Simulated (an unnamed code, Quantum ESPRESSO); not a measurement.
## Mode couplings of Li (Im-3m) in a second program

Wanted: phonons, linewidths and couplings of Li (Im-3m) from a second program.

Calculated with the unnamed code and Quantum ESPRESSO 7.5; DFT PBE, scalar-relativistic, plane waves, PAW, in the first sound run; inputs show where later runs differ.

### Step 1. The starting structure

It takes space group Im-3m (No. 229, cubic). Conventional cell: a = 3.509 Å, b = 3.509 Å, c = 3.509 Å, α = 90.00°, β = 90.00°, γ = 90.00°. Nearest to Li lie 8 Li at 3.04 Å.

### Step 2. Relaxation

The structure is brought to rest under this functional.

Input file input.yaml:

```yaml
crystal:
  lattice:
    - [-1.75465, 1.75465, 1.75465]
    - [1.75465, -1.75465, 1.75465]
    - [1.75465, 1.75465, -1.75465]
  atoms:
    - { symbol: Li, position: [0.0, 0.0, 0.0] }
kpoints:
  mp_grid: { grid: [12, 12, 12] }
hamiltonian:
  xc: pbe
scf:
  occupations: { method: gaussian, width: 0.1 }
output:
  forces: true
  stress: true
  eigenvalues: true
relax:
  adjacent_minimum: "off"
  f_tol: 0.005
  max_steps: 80
  cell: { stress_tol: 0.05 }
```

The run is started by

```sh
$ dft run input.yaml --threads 4 --pin off --max-ram 8192MiB --backend cpu --events-out ev --progress --plain --runs-dir out
```

Numbers of over 12 decimals in the logs are rounded to 6 here.

What it wrote:

```text
[the first part of the log is left out]
  E_local      = -132.134861  (includes V_loc(G=0)·N_el)
  E_nonlocal   = -33.243069
  E_hartree    = 39.233819
  E_xc         = -10.068330
  E_vxc        = -12.960612  (∫ρ·V_xc dr)
  E_paw        = -21.011306  (= ΣΔE_a)
  E_vpaw       = -12.633820  (= ΣTr[D̂ρ^β])
  E_aug_tail   = 0.000004  (compensation charges beyond the density's cutoff)
  E_ewald      = -68.665549
  E_smearing   = -0.003935  (= −TS)
  E_closure    = -0.000000  (closes the sum)
  Σ components = -204.683837   (vs F -204.683837, Δ=0.00e0)
--- Forces (eV/Å), atoms counted from 1 ---
  atom   1  Li    -0.00000000     0.00000000     0.00000000
  max |Σ_I F_I| component: 1.85e-32 eV/Å
--- Stress (GPa, compression-positive) ---
        0.039002      -0.000000       0.000000
       -0.000000       0.039002       0.000000
        0.000000       0.000000       0.039002
  P = ⅓ Tr σ = 0.0390 GPa (0.390 kbar)
--- Band table (eV; the first three rows and the last of 72) ---
  k-point 0: bands = ["-45.4869", "-2.5491", "15.6416", "15.6416", "15.6416", "20.4070"]
  k-point 1: bands = ["-45.4856", "-2.4173", "14.7420", "15.0187", "15.4124", "18.8107"]
  k-point 2: bands = ["-45.4821", "-2.0215", "12.3890", "13.8804", "14.8036", "17.4686"]
  k-point 71: bands = ["-45.4542", "6.5513", "6.5513", "6.5513", "8.8044", "8.8044"]
--- Relaxed structure (3 steps of the walk, 3 accepted, 1 SCFs on fresh bases) ---
  F+E_penalty+E_count = -204.68383725 eV   max|allowed force component| = 0.000e0 eV/Å   (the final SCF, on the basis selected at the relaxed cell)
  cell:  # Å, volume = 20.2524 Å³
    - [-1.717139, 1.717139, 1.717139]
    - [1.717139, -1.717139, 1.717139]
    - [1.717139, 1.717139, -1.717139]
  atoms:
    - { symbol: Li, position: [0.0, 0.0, 0.0] }
```

It took 1.3 s on 4 threads of Arm Neoverse V2, shared host; peak memory 0.27 GiB.

Step by step:

| step | energy less that of the first step (eV) | largest force component (eV/Å) | pressure (GPa) | volume (Å³) |
| --- | --- | --- | --- | --- |
| 1 | 0.0000 | 0.0000 | -0.78 | 21.61 |
| 2 | -0.0022 | 0.0000 | -0.47 | 21.04 |
| 3 | -0.0033 | 0.0000 | 0.04 | 20.25 |
| 4 | -0.0033 | 0.0000 | 0.04 | 20.25 |

The log counts 1 steps on a newly chosen plane-wave basis, not all of them marked here; energy and pressure can jump at such steps.

| conventional cell, symmetrised | before | after | change |
| --- | --- | --- | --- |
| a (Å) | 3.509 | 3.434 | -2.1 % |
| b (Å) | 3.509 | 3.434 | -2.1 % |
| c (Å) | 3.509 | 3.434 | -2.1 % |
| volume (Å³/atom) | 21.61 | 20.25 | -6.3 % |

Final coordinates:

```
Li
1.0
    -1.71714    1.71714    1.71714
     1.71714   -1.71714    1.71714
     1.71714    1.71714   -1.71714
Li
1
Direct
  0.00000 0.00000 0.00000
```

This step gave:

```yaml
pressure: 0.03900 GPa
volume_per_atom: 20.25 Å³
metallic_on_mesh: yes
gap_on_the_k_mesh: 0 eV
```

The largest force is now zero by symmetry and the largest stress component 0.039 GPa.

### Step 3. Ground state with pw.x

ph.x needs a tightly converged ground state on the same k mesh; the cell is that of the step before.

This step: DFT PBE, scalar-relativistic, plane waves, GBRV ultrasoft pseudopotentials (Quantum ESPRESSO 7.5).

Input file pw.in:

```
 &control
    calculation='scf',
    prefix='x',
    outdir='./tmp',
    pseudo_dir='./pseudo',
    tprnfor=.true.,
    tstress=.true.,
 /
 &system
    ibrav=0,
    nat=1,
    ntyp=1,
    ecutwfc=52.0,
    ecutrho=416.0,
    occupations='smearing',
    smearing='fd',
    degauss=0.00734986,
    nbnd=8,
 /
 &electrons
    conv_thr=1.0d-11,
    mixing_beta=0.5,
 /
ATOMIC_SPECIES
 Li      6.9400  Li.upf
CELL_PARAMETERS angstrom
    -1.717138552    1.717138552    1.717138552
     1.717138552   -1.717138552    1.717138552
     1.717138552    1.717138552   -1.717138552
ATOMIC_POSITIONS crystal
 Li     0.000000000   0.000000000   0.000000000
K_POINTS automatic
 12 12 12 0 0 0
```

The run is started by

```sh
$ OMP_NUM_THREADS=1 mpirun -n 4 pw.x -nk 4 -in pw.in > pw.x.log
```

What it wrote:

```text
Program PWSCF v.7.5

     This program is part of the open-source Quantum ESPRESSO suite
     for quantum simulation of materials; please cite
         "P. Giannozzi et al., J. Phys.:Condens. Matter 21 395502 (2009);
         "P. Giannozzi et al., J. Phys.:Condens. Matter 29 465901 (2017);
         "P. Giannozzi et al., J. Chem. Phys. 152 154105 (2020);
     in publications or presentations arising from this work. More details at

     Message from routine setup:
     using ibrav=0 with symmetry is DISCOURAGED, use correct ibrav instead

     G-vector sticks info
     --------------------
     sticks:   dense  smooth     PW     G-vecs:    dense   smooth      PW
     Sum         981     483    181                19477     6819    1601

     Using Slab Decomposition

     bravais-lattice index     =            0
     lattice parameter (alat)  =       5.6204  a.u.
     unit-cell volume          =     136.6698 (a.u.)^3
     number of atoms/cell      =            1
     number of atomic types    =            1
     number of electrons       =         3.00
     number of Kohn-Sham states=            8
     kinetic-energy cutoff     =      52.0000  Ry
     charge density cutoff     =     416.0000  Ry
     scf convergence threshold =      1.0E-11
     mixing beta               =       0.5000
     number of iterations used =            8  plain     mixing
     Exchange-correlation=  SLA  PW   PBX  PBC
                           (   1   4   3   4   0   0   0)

     celldm(1)=   5.620369  celldm(2)=   0.000000  celldm(3)=   0.000000
     celldm(4)=   0.000000  celldm(5)=   0.000000  celldm(6)=   0.000000

     crystal axes: (cart. coord. in units of alat)
               a(1) = (  -0.577350   0.577350   0.577350 )
               a(2) = (   0.577350  -0.577350   0.577350 )
               a(3) = (   0.577350   0.577350  -0.577350 )

     reciprocal axes: (cart. coord. in units 2 pi/alat)
               b(1) = ( -0.000000  0.866025  0.866025 )
               b(2) = (  0.866025 -0.000000  0.866025 )
               b(3) = (  0.866025  0.866025  0.000000 )

     PseudoPot. # 1 for Li read from file:
     ./pseudo/Li.upf
     Pseudo is Ultrasoft, Zval =  3.0
     Using radial grid of  751 points,  5 beta functions with:
                l(1) =   0
                l(2) =   0
                l(3) =   0
                l(4) =   1
                l(5) =   1
     Q(r) pseudized with 10 coefficients,  rinner =    1.150   1.150   1.150

     atomic species   valence    mass     pseudopotential
     Li                3.00     6.94000     Li( 1.00)

     48 Sym. Ops., with inversion, found

   Cartesian axes

     site n.     atom                  positions (alat units)
         1        Li     tau(   1) = (   0.0000000   0.0000000   0.0000000  )

     number of k points=    72  Fermi-Dirac smearing, width (Ry)=  0.0073
                       cart. coord. in units 2pi/alat
        k(    1) = (   0.0000000   0.0000000   0.0000000), wk =   0.0011574
        k(    2) = (   0.0721688   0.0721688   0.0000000), wk =   0.0138889
        k(    3) = (   0.1443376   0.1443376   0.0000000), wk =   0.0138889
        k(    4) = (   0.2165064   0.2165064   0.0000000), wk =   0.0138889
        k(    5) = (   0.2886751   0.2886751   0.0000000), wk =   0.0138889
        k(    6) = (   0.3608439   0.3608439   0.0000000), wk =   0.0138889
        k(    7) = (  -0.4330127  -0.4330127   0.0000000), wk =   0.0069444
        k(    8) = (   0.1443376   0.0721688   0.0721688), wk =   0.0277778
        k(    9) = (   0.2165064   0.1443376   0.0721688), wk =   0.0555556
        k(   10) = (   0.2886751   0.2165064   0.0721688), wk =   0.0555556
        k(   11) = (   0.3608439   0.2886751   0.0721688), wk =   0.0555556
        k(   12) = (   0.4330127   0.3608439   0.0721688), wk =   0.0555556
        k(   13) = (   0.2886751   0.1443376   0.1443376), wk =   0.0277778
        k(   14) = (   0.3608439   0.2165064   0.1443376), wk =   0.0555556
        k(   15) = (   0.4330127   0.2886751   0.1443376), wk =   0.0555556
        k(   16) = (   0.5051815   0.3608439   0.1443376), wk =   0.0277778
[...]
k(   65) = (  -0.7216878  -0.1443376  -0.1443376), wk =   0.0092593
        k(   66) = (  -0.0000000  -0.0000000   0.5773503), wk =   0.0069444
        k(   67) = (   0.0000000  -0.0721688   0.6495191), wk =   0.0277778
        k(   68) = (  -0.8660254  -0.1443376  -0.1443376), wk =   0.0138889
        k(   69) = (  -0.7938566  -0.0721688  -0.1443376), wk =   0.0277778
        k(   70) = (   0.0000000   0.0000000   0.7216878), wk =   0.0069444
        k(   71) = (  -0.8660254  -0.0721688  -0.0721688), wk =   0.0138889
        k(   72) = (  -0.8660254  -0.8660254  -0.8660254), wk =   0.0011574

     Dense  grid:    19477 G-vectors     FFT dimensions: (  40,  40,  40)

     Smooth grid:     6819 G-vectors     FFT dimensions: (  25,  25,  25)

     Initial potential from superposition of free atoms

     starting charge       2.5493, renormalised to       3.0000
     Starting wfcs are    5 randomized atomic wfcs +    3 random wfcs

     Self-consistent Calculation

     iteration #  1     ecut=    52.00 Ry     beta= 0.50
     Davidson diagonalization with overlap
     ethr =  1.00E-02,  avg # of iterations =  7.5

     total energy              =     -14.48855244 Ry
     estimated scf accuracy    <       0.16336387 Ry

     iteration #  2     ecut=    52.00 Ry     beta= 0.50
     Davidson diagonalization with overlap
     ethr =  5.45E-03,  avg # of iterations =  1.0

     total energy              =     -14.46899998 Ry
     estimated scf accuracy    <       0.03113419 Ry

     iteration #  3     ecut=    52.00 Ry     beta= 0.50
     Davidson diagonalization with overlap
     ethr =  1.04E-03,  avg # of iterations =  1.2

     total energy              =     -14.47205049 Ry
     estimated scf accuracy    <       0.00009245 Ry

     iteration #  4     ecut=    52.00 Ry     beta= 0.50
     Davidson diagonalization with overlap
     c_bands:  3 eigenvalues not converged
     ethr =  3.08E-06,  avg # of iterations =  6.9

     total energy              =     -14.47246316 Ry
     estimated scf accuracy    <       0.00000092 Ry

     iteration #  5     ecut=    52.00 Ry     beta= 0.50
     Davidson diagonalization with overlap
     ethr =  3.07E-08,  avg # of iterations =  3.0

     total energy              =     -14.47246488 Ry
     estimated scf accuracy    <       0.00000011 Ry

     iteration #  6     ecut=    52.00 Ry     beta= 0.50
     Davidson diagonalization with overlap
[...]
iteration #  9     ecut=    52.00 Ry     beta= 0.50
     Davidson diagonalization with overlap
     ethr =  1.83E-12,  avg # of iterations =  1.1

     End of self-consistent calculation

          k = 0.0000 0.0000 0.0000 (   887 PWs)   bands (ev):

   -45.5707  -2.6298  15.5632  15.5632  15.5632  20.3470  20.3470  20.3470

          k = 0.0722 0.0722 0.0000 (   893 PWs)   bands (ev):

   -45.5694  -2.4981  14.6640  14.9407  15.3338  18.7365  18.9454  20.3850

          k = 0.1443 0.1443 0.0000 (   885 PWs)   bands (ev):

   -45.5658  -2.1027  12.3102  13.8021  14.7247  17.3975  17.8433  20.1620

          k = 0.2165 0.2165 0.0000 (   875 PWs)   bands (ev):

   -45.5610  -1.4448   9.6433  12.7549  13.9840  16.1729  17.6727  20.6313

          k = 0.2887 0.2887 0.0000 (   864 PWs)   bands (ev):

   -45.5561  -0.5400   7.1931  11.9645  13.3463  15.2942  17.7938  21.5785

          k = 0.3608 0.3608 0.0000 (   862 PWs)   bands (ev):

   -45.5526   0.5213   5.1789  11.4794  12.9320  14.7661  18.0017  22.7848

          k =-0.4330-0.4330 0.0000 (   846 PWs)   bands (ev):

   -45.5513   1.1898   4.1895  11.3163  12.7896  14.5900  18.1036  23.5566

          k = 0.1443 0.0722 0.0722 (   883 PWs)   bands (ev):

   -45.5669  -2.2344  13.5505  13.5812  14.6230  17.9802  18.2593  20.2168

          k = 0.2165 0.1443 0.0722 (   875 PWs)   bands (ev):

   -45.5627  -1.7065  10.9935  12.4789  13.7221  17.6329  17.7512  20.4311

          k = 0.2887 0.2165 0.0722 (   866 PWs)   bands (ev):

   -45.5579  -0.9192   8.4161  11.5927  12.9084  16.9594  17.8285  21.1023

          k = 0.3608 0.2887 0.0722 (   867 PWs)   bands (ev):

   -45.5537   0.0924   6.1544  10.9807  12.3204  16.4084  18.1072  22.1143

          k = 0.4330 0.3608 0.0722 (   857 PWs)   bands (ev):

   -45.5513   1.1094   4.5009  10.6696  12.0164  16.1152  18.3531  23.2543

          k = 0.2887 0.1443 0.1443 (   867 PWs)   bands (ev):

   -45.5586  -1.0453   9.4227  10.5687  12.8772  17.7356  18.2832  21.1070

          k = 0.3608 0.2165 0.1443 (   863 PWs)   bands (ev):

   -45.5544  -0.1290   7.2541   9.5836  12.2476  17.8449  18.6032  21.9643

          k = 0.4330 0.2887 0.1443 (   864 PWs)   bands (ev):

   -45.5513   0.9714   5.2715   9.0796  11.8496  17.7886  19.1074  22.6315

          k = 0.5052 0.3608 0.1443 (   863 PWs)   bands (ev):

   -45.5502   1.7126   4.2263   8.9160  11.7137  17.7389  19.4308  22.7528

          k = 0.4330 0.2165 0.2165 (   864 PWs)   bands (ev):

[...]
k =-0.0000-0.0000 0.1443 (   891 PWs)   bands (ev):

[...]
k = 0.0000-0.0722 0.2165 (   881 PWs)   bands (ev):

[...]
k = 0.0000-0.1443 0.2887 (   876 PWs)   bands (ev):

[...]
k = 0.0722-0.0722 0.2887 (   876 PWs)   bands (ev):

[...]
k =-0.0000-0.2165 0.3608 (   867 PWs)   bands (ev):

[...]
k = 0.0722-0.1443 0.3608 (   869 PWs)   bands (ev):

[...]
k = 0.0000-0.2887 0.4330 (   857 PWs)   bands (ev):

[...]
k = 0.0722-0.2165 0.4330 (   862 PWs)   bands (ev):

[...]
k = 0.1443-0.1443 0.4330 (   867 PWs)   bands (ev):

[...]
k =-0.8660-0.3608-0.3608 (   850 PWs)   bands (ev):

[...]
k =-0.7939-0.2887-0.3608 (   862 PWs)   bands (ev):

[...]
k =-0.7217-0.2165-0.3608 (   867 PWs)   bands (ev):

[...]
k =-0.7217-0.2887-0.2887 (   859 PWs)   bands (ev):

[...]
k =-0.6495-0.2165-0.2887 (   867 PWs)   bands (ev):

[...]
k = 0.2887 0.2887 0.2887 (   856 PWs)   bands (ev):

[...]
k = 0.3608 0.3608 0.2887 (   869 PWs)   bands (ev):

[...]
k = 0.4330 0.4330 0.2887 (   862 PWs)   bands (ev):

[...]
k = 0.0000 0.0000 0.2887 (   883 PWs)   bands (ev):

[...]
k = 0.4330 0.3608 0.3608 (   866 PWs)   bands (ev):

[...]
k = 0.0000-0.0722 0.3608 (   865 PWs)   bands (ev):

[...]
k =-0.0000-0.1443 0.4330 (   864 PWs)   bands (ev):

[...]
k = 0.0722-0.0722 0.4330 (   868 PWs)   bands (ev):

[...]
k = 0.0000-0.2165 0.5052 (   863 PWs)   bands (ev):

[...]
k = 0.0722-0.1443 0.5052 (   867 PWs)   bands (ev):

[...]
k =-0.8660-0.2887-0.2887 (   870 PWs)   bands (ev):

[...]
k =-0.7939-0.2165-0.2887 (   860 PWs)   bands (ev):

[...]
k =-0.7217-0.1443-0.2887 (   861 PWs)   bands (ev):

[...]
k =-0.7217-0.2165-0.2165 (   865 PWs)   bands (ev):

[...]
k = 0.4330 0.4330 0.4330 (   868 PWs)   bands (ev):

[...]
k = 0.0000 0.0000 0.4330 (   875 PWs)   bands (ev):

[...]
k =-0.0000-0.0722 0.5052 (   860 PWs)   bands (ev):

[...]
k = 0.0000-0.1443 0.5774 (   866 PWs)   bands (ev):

[...]
k = 0.0722-0.0722 0.5774 (   866 PWs)   bands (ev):

[...]
k =-0.8660-0.2165-0.2165 (   860 PWs)   bands (ev):

[...]
k =-0.7939-0.1443-0.2165 (   864 PWs)   bands (ev):

[...]
k =-0.7217-0.1443-0.1443 (   865 PWs)   bands (ev):

   -45.5426   4.2756   4.2756   6.8091  13.0023  13.0023  14.5780  22.3671

          k =-0.0000-0.0000 0.5774 (   856 PWs)   bands (ev):

   -45.5450   1.7228   7.8249   7.8249  10.1400  13.3362  17.0870  24.1498

          k = 0.0000-0.0722 0.6495 (   862 PWs)   bands (ev):

   -45.5423   2.9414   6.5091   7.3179  10.2771  12.9898  15.3733  24.3386

          k =-0.8660-0.1443-0.1443 (   864 PWs)   bands (ev):

   -45.5413   3.9283   5.3429   7.1482  10.7274  12.6590  14.7441  24.2288

          k =-0.7939-0.0722-0.1443 (   859 PWs)   bands (ev):

   -45.5406   4.2427   5.7245   6.7657  10.5114  11.8347  14.6890  24.9248

          k = 0.0000 0.0000 0.7217 (   864 PWs)   bands (ev):

   -45.5398   4.2198   6.8102   6.8102   9.0781  11.3775  14.7165  27.1377

          k =-0.8660-0.0722-0.0722 (   856 PWs)   bands (ev):

   -45.5389   5.3796   6.0286   6.6402   9.4055  10.1631  14.5820  27.6068

          k =-0.8660-0.8660-0.8660 (   856 PWs)   bands (ev):

   -45.5380   6.4702   6.4702   6.4702   8.7241   8.7241  14.5438  29.7001

     the Fermi energy is     0.9308 ev

!    total energy              =     -14.47246492 Ry
     estimated scf accuracy    <          5.2E-13 Ry
     smearing contrib. (-TS)   =      -0.00135563 Ry
     internal energy E=F+TS    =     -14.47110929 Ry

     The total energy is F=E-TS. E is the sum of the following terms:
     one-electron contribution =      -9.70779227 Ry
     hartree contribution      =       3.66071844 Ry
     xc contribution           =      -3.37721072 Ry
     ewald contribution        =      -5.04682474 Ry

     convergence has been achieved in   9 iterations

     Forces acting on atoms (cartesian axes, Ry/au):

     atom    1 type  1   force =     0.00000000    0.00000000    0.00000000

     Total force =     0.000000     Total SCF correction =     0.000000

     Computing stress (Cartesian axis) and pressure

          total   stress  (Ry/bohr**3)                   (kbar)     P=        0.48
   0.00000327   0.00000000   0.00000000            0.48        0.00        0.00
   0.00000000   0.00000327   0.00000000            0.00        0.48        0.00
   0.00000000   0.00000000   0.00000327            0.00        0.00        0.48

     Writing all to output data dir ./tmp/x.save/ :
     XML data file, charge density, pseudopotentials, collected wavefunctions

   JOB DONE.
```

Hardware: 4 MPI ranks.

This step gave:

```
pressure : 0.04800 GPa
```

With these potentials, mesh and smearing the cell is at 0.048 GPa.

(Continued in part 2 of 2.)

[Logs are printed without paths, hosts, clocks, repeated set-up lines and the standing remarks that a program may print on its own settings, such as how far it seeks lower states.]

[Hosts, paths, dates, database ids (printed as entryN), source tags and the programs' standing remarks are cut or masked in the printed files.]
